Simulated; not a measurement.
# Simulated STM of Rh(111)-(2x2)-Te, hcp site, part 2 of 2

Aim: Tersoff-Hamann images and vacuum spectra of Rh(111)-(2x2)-Te, hcp site.

Plane-wave DFT, PBE, built-in PAW (the session's first sound run).

So far, work function, upper face (eV): step 2 (relaxing the slab) 4.40; step 3 (band densities for the images) 4.39.

### Step 4. The same run with other settings

A run with a changed input: it repeats the earlier run that gave the images with kpoints.mp_grid.grid from [12, 12, 1] to [4, 4, 1]; its output block differs too.

Input file input.yaml:

```yaml
crystal:
  lattice:
    - [5.374011537, 0.0, 0.0]
    - [2.6870057685, 4.6540305113, 0.0]
    - [0.0, 0.0, 25.9790693009]
  atoms:
    - { symbol: Rh, position: [0.0, 0.0, 0.3271864708] }
    - { symbol: Rh, position: [0.0, 0.5, 0.3271864708] }
    - { symbol: Rh, position: [0.5, 0.0, 0.3271864708] }
    - { symbol: Rh, position: [0.5, 0.5, 0.3271864708] }
    - { symbol: Rh, position: [0.1666666667, 0.1666666667, 0.4116364177] }
    - { symbol: Rh, position: [0.1666666667, 0.6666666667, 0.4116364177] }
    - { symbol: Rh, position: [0.6666666667, 0.1666666667, 0.4116364177] }
    - { symbol: Rh, position: [0.6666666667, 0.6666666667, 0.4116364177] }
    - { symbol: Rh, position: [0.3333333333, 0.3333333333, 0.4962928378] }
    - { symbol: Rh, position: [0.3324291488, 0.8337854256, 0.4964849629] }
    - { symbol: Rh, position: [0.8337854256, 0.3324291488, 0.4964849629] }
    - { symbol: Rh, position: [0.8337854256, 0.8337854256, 0.4964849629] }
    - { symbol: Rh, position: [0.0, 0.0, 0.5790561892] }
    - { symbol: Rh, position: [-0.0072667123, 0.5036333562, 0.5826506006] }
    - { symbol: Rh, position: [0.5036333562, -0.0072667123, 0.5826506006] }
    - { symbol: Rh, position: [0.5036333562, 0.5036333562, 0.5826506006] }
    - { symbol: Te, position: [0.3333333333, 0.3333333333, 0.6606396578] }
kpoints:
  mp_grid: { grid: [4, 4, 1] }
hamiltonian:
  xc: pbe
scf:
  occupations: { method: fermi_dirac, width: 0.05 }
  convergence: { dr2_threshold: 1.0e-09 }
  n_extra_bands: 33
efield:
  axis: 3
  dipole_correction: true
  ramp_position: 0.97
  ramp_width: 0.06
output:
  band_densities: [{ e_range: [-0.7, 0] }, { e_range: [0, 0.7] }]
  write_potential: true
  write_density: true
  volumetric_format: npy
```

The run is started by

```bash
$ dft run input.yaml --threads 4 --pin off --max-ram 12288MiB --backend cpu --events-out ev --progress --plain --runs-dir out
```

Run time: 14 s. Hardware: 4 threads of Intel Xeon Platinum 8488C (Sapphire Rapids), shared host; peak memory 2 GiB; 44 s of CPU time.

| quantity | this run | earlier run | difference |
| --- | --- | --- | --- |
| work function, upper face (eV) | 4.411 | 4.395 | 0.017 |
| work function, lower face (eV) | 5.177 | 5.162 | 0.015 |
| dipole along the normal (e·Å) | 0.1058 | 0.1061 | -2.9e-4 |
| decay constant at -0.7 V (Å⁻¹) | 1.228 | 1.229 | -8.0e-4 |
| corrugation at -0.7 V, setpoint from 3 Å (Å) | 1.171 | 1.104 | 0.067 |
| decay constant at +0.7 V (Å⁻¹) | 1.143 | 1.133 | 0.010 |
| corrugation at +0.7 V, setpoint from 3 Å (Å) | 0.7973 | 0.8894 | -0.092 |

What moves beyond 0.01 in its unit (for the dipole 0.5 % and 5e-5 e·Å, for corrugations under 0.1 Å a tenth of their size): corrugation at +0.7 V, setpoint from 3 Å (-0.0921 Å), corrugation at -0.7 V, setpoint from 3 Å (+0.0675 Å), work function, upper face (+0.0167 eV), work function, lower face (+0.0146 eV) and decay constant at +0.7 V (+0.0104 Å⁻¹).

The change shows in the results, which are not taken further.

### Step 5. The same run with other settings: scf.lower_state_search = "off"

Another changed input: it repeats the earlier run that gave the images with scf.lower_state_search to off; its output block differs too.

Edit input.yaml of step 4 so:

```diff
@@ -24,3 +24,3 @@
 kpoints:
-  mp_grid: { grid: [4, 4, 1] }
+  mp_grid: { grid: [12, 12, 1] }
 hamiltonian:
@@ -31,2 +31,3 @@
   n_extra_bands: 33
+  lower_state_search: "off"
 efield:
```

It took 62 s on 4 threads; peak memory 3.7 GiB.

Tip height over the top atom over a1 and a2. Constant current at the density 4.496e-05 e/Å^3, sample bias -0.7 V.

Ten even steps from '0' (2.31 Å) to '9' (3.41 Å):
```
000123455555543210
111112234444432211
222222222222222222
344433221111111223
455554432100001234
566666554210001245
677777765421001245
678888876542101245
678899887654211245
678999998765421245
678999999876532235
578899999887542224
467899999987643223
356789999987653212
245678899887654211
124567888887654210
012456777777654210
001234566666543210
```
Columns: a1 from 0 to 0.944; rows upwards: a2 from 0 to 0.944.

Tip height over the top atom over a1 and a2. Constant current at the density 7.152e-05 e/Å^3, sample bias +0.7 V.

Values in Å, 12 rows by 16 columns, each cell a mean:
```
2.66 2.66 2.68 2.72 2.77 2.82 2.86 2.89 2.91 2.91 2.89 2.86 2.82 2.77 2.72 2.68
2.75 2.76 2.76 2.75 2.74 2.73 2.73 2.73 2.74 2.74 2.74 2.73 2.72 2.72 2.73 2.74
2.88 2.91 2.92 2.91 2.87 2.81 2.75 2.67 2.60 2.55 2.54 2.56 2.61 2.68 2.75 2.82
2.97 3.02 3.05 3.04 3.02 2.96 2.89 2.78 2.65 2.54 2.46 2.47 2.54 2.66 2.78 2.88
3.04 3.11 3.16 3.17 3.17 3.13 3.07 2.99 2.85 2.71 2.58 2.50 2.53 2.65 2.80 2.93
3.07 3.15 3.21 3.24 3.25 3.23 3.19 3.12 3.01 2.88 2.74 2.62 2.58 2.66 2.80 2.94
3.05 3.15 3.23 3.27 3.30 3.30 3.28 3.23 3.15 3.05 2.93 2.79 2.69 2.69 2.78 2.91
3.01 3.12 3.21 3.27 3.30 3.32 3.31 3.28 3.22 3.14 3.03 2.91 2.79 2.72 2.76 2.87
2.92 3.04 3.14 3.22 3.27 3.30 3.31 3.30 3.26 3.20 3.11 3.00 2.88 2.77 2.73 2.79
2.81 2.93 3.05 3.14 3.20 3.25 3.27 3.27 3.25 3.20 3.13 3.04 2.92 2.80 2.72 2.72
2.69 2.78 2.89 2.99 3.07 3.13 3.17 3.19 3.18 3.15 3.10 3.03 2.93 2.82 2.72 2.66
2.63 2.68 2.76 2.85 2.93 3.00 3.05 3.08 3.09 3.07 3.03 2.98 2.90 2.81 2.72 2.65
```
Columns: a1 from 0 to 0.944; rows upwards: a2 from 0 to 0.944.

| quantity | this run | earlier run | difference |
| --- | --- | --- | --- |
| work function, upper face (eV) | 4.395 | 4.395 | -3.8e-12 |
| work function, lower face (eV) | 5.162 | 5.162 | 6.5e-12 |
| dipole along the normal (e·Å) | 0.1061 | 0.1061 | 1.4e-12 |
| decay constant at -0.7 V (Å⁻¹) | 1.229 | 1.229 | 2.3e-12 |
| corrugation at -0.7 V, setpoint from 3 Å (Å) | 1.104 | 1.104 | 1.4e-12 |
| decay constant at +0.7 V (Å⁻¹) | 1.133 | 1.133 | -1.8e-6 |
| corrugation at +0.7 V, setpoint from 3 Å (Å) | 0.8894 | 0.8894 | 1.0e-6 |

Nothing in the table moves by 0.01 in its unit (for the dipole 0.5 % and 5e-5 e·Å).

### Step 6. Outcome

| Item | Value |
| --- | --- |
| work function | 4.39 eV |
| filled states, sample bias -0.2 V, setpoint the mean density at 3 Å | corrugation 0.93 Å, highest over Te |
| filled states, sample bias -0.2 V, setpoint the mean density at 5 Å | corrugation 0.37 Å, highest over Te |
| filled states, sample bias -0.7 V, setpoint the mean density at 3 Å | corrugation 1.1 Å, highest over Te |
| filled states, sample bias -0.7 V, setpoint the mean density at 5 Å | corrugation 0.48 Å, highest over Te |
| filled states, sample bias -1.5 V, setpoint the mean density at 3 Å | corrugation 1.1 Å, highest over Te |
| filled states, sample bias -1.5 V, setpoint the mean density at 5 Å | corrugation 0.47 Å, highest over Te |
| empty states, sample bias +0.2 V, setpoint the mean density at 3 Å | corrugation 1.4 Å, highest over Te |
| empty states, sample bias +0.2 V, setpoint the mean density at 5 Å | corrugation 0.66 Å, highest over Te |
| empty states, sample bias +0.7 V, setpoint the mean density at 3 Å | corrugation 0.89 Å, highest over Te |
| empty states, sample bias +0.7 V, setpoint the mean density at 5 Å | corrugation 0.31 Å, highest over Te |
| empty states, sample bias +1.5 V, setpoint the mean density at 3 Å | corrugation 1.1 Å, highest over Te |
| empty states, sample bias +1.5 V, setpoint the mean density at 5 Å | corrugation 0.39 Å, highest over Te |

What this shows: The bright spots lie over Te in the filled states and over Te in the empty states, with corrugations from 0.31 to 1.4 Å. Between 3 and 5 Å the density falls as exp(−2κz) with κ from 1.05 to 1.26 Å⁻¹, so the current drops by a factor of 8.2 to 12 per ångström. The Tersoff-Hamann model takes an s-wave tip and leaves out forces between tip and sample. The in-plane cell was held at the value typed in, not relaxed. Spin-orbit coupling is left out, which matters for the bands of elements this heavy.

[Logs are printed without paths, hosts, clocks, repeated set-up lines and the standing remarks that a program may print on its own settings, such as how far it seeks lower states.]

[Hosts, paths, dates, database ids (printed as entryN), source tags and the programs' standing remarks are cut or masked in the printed files.]
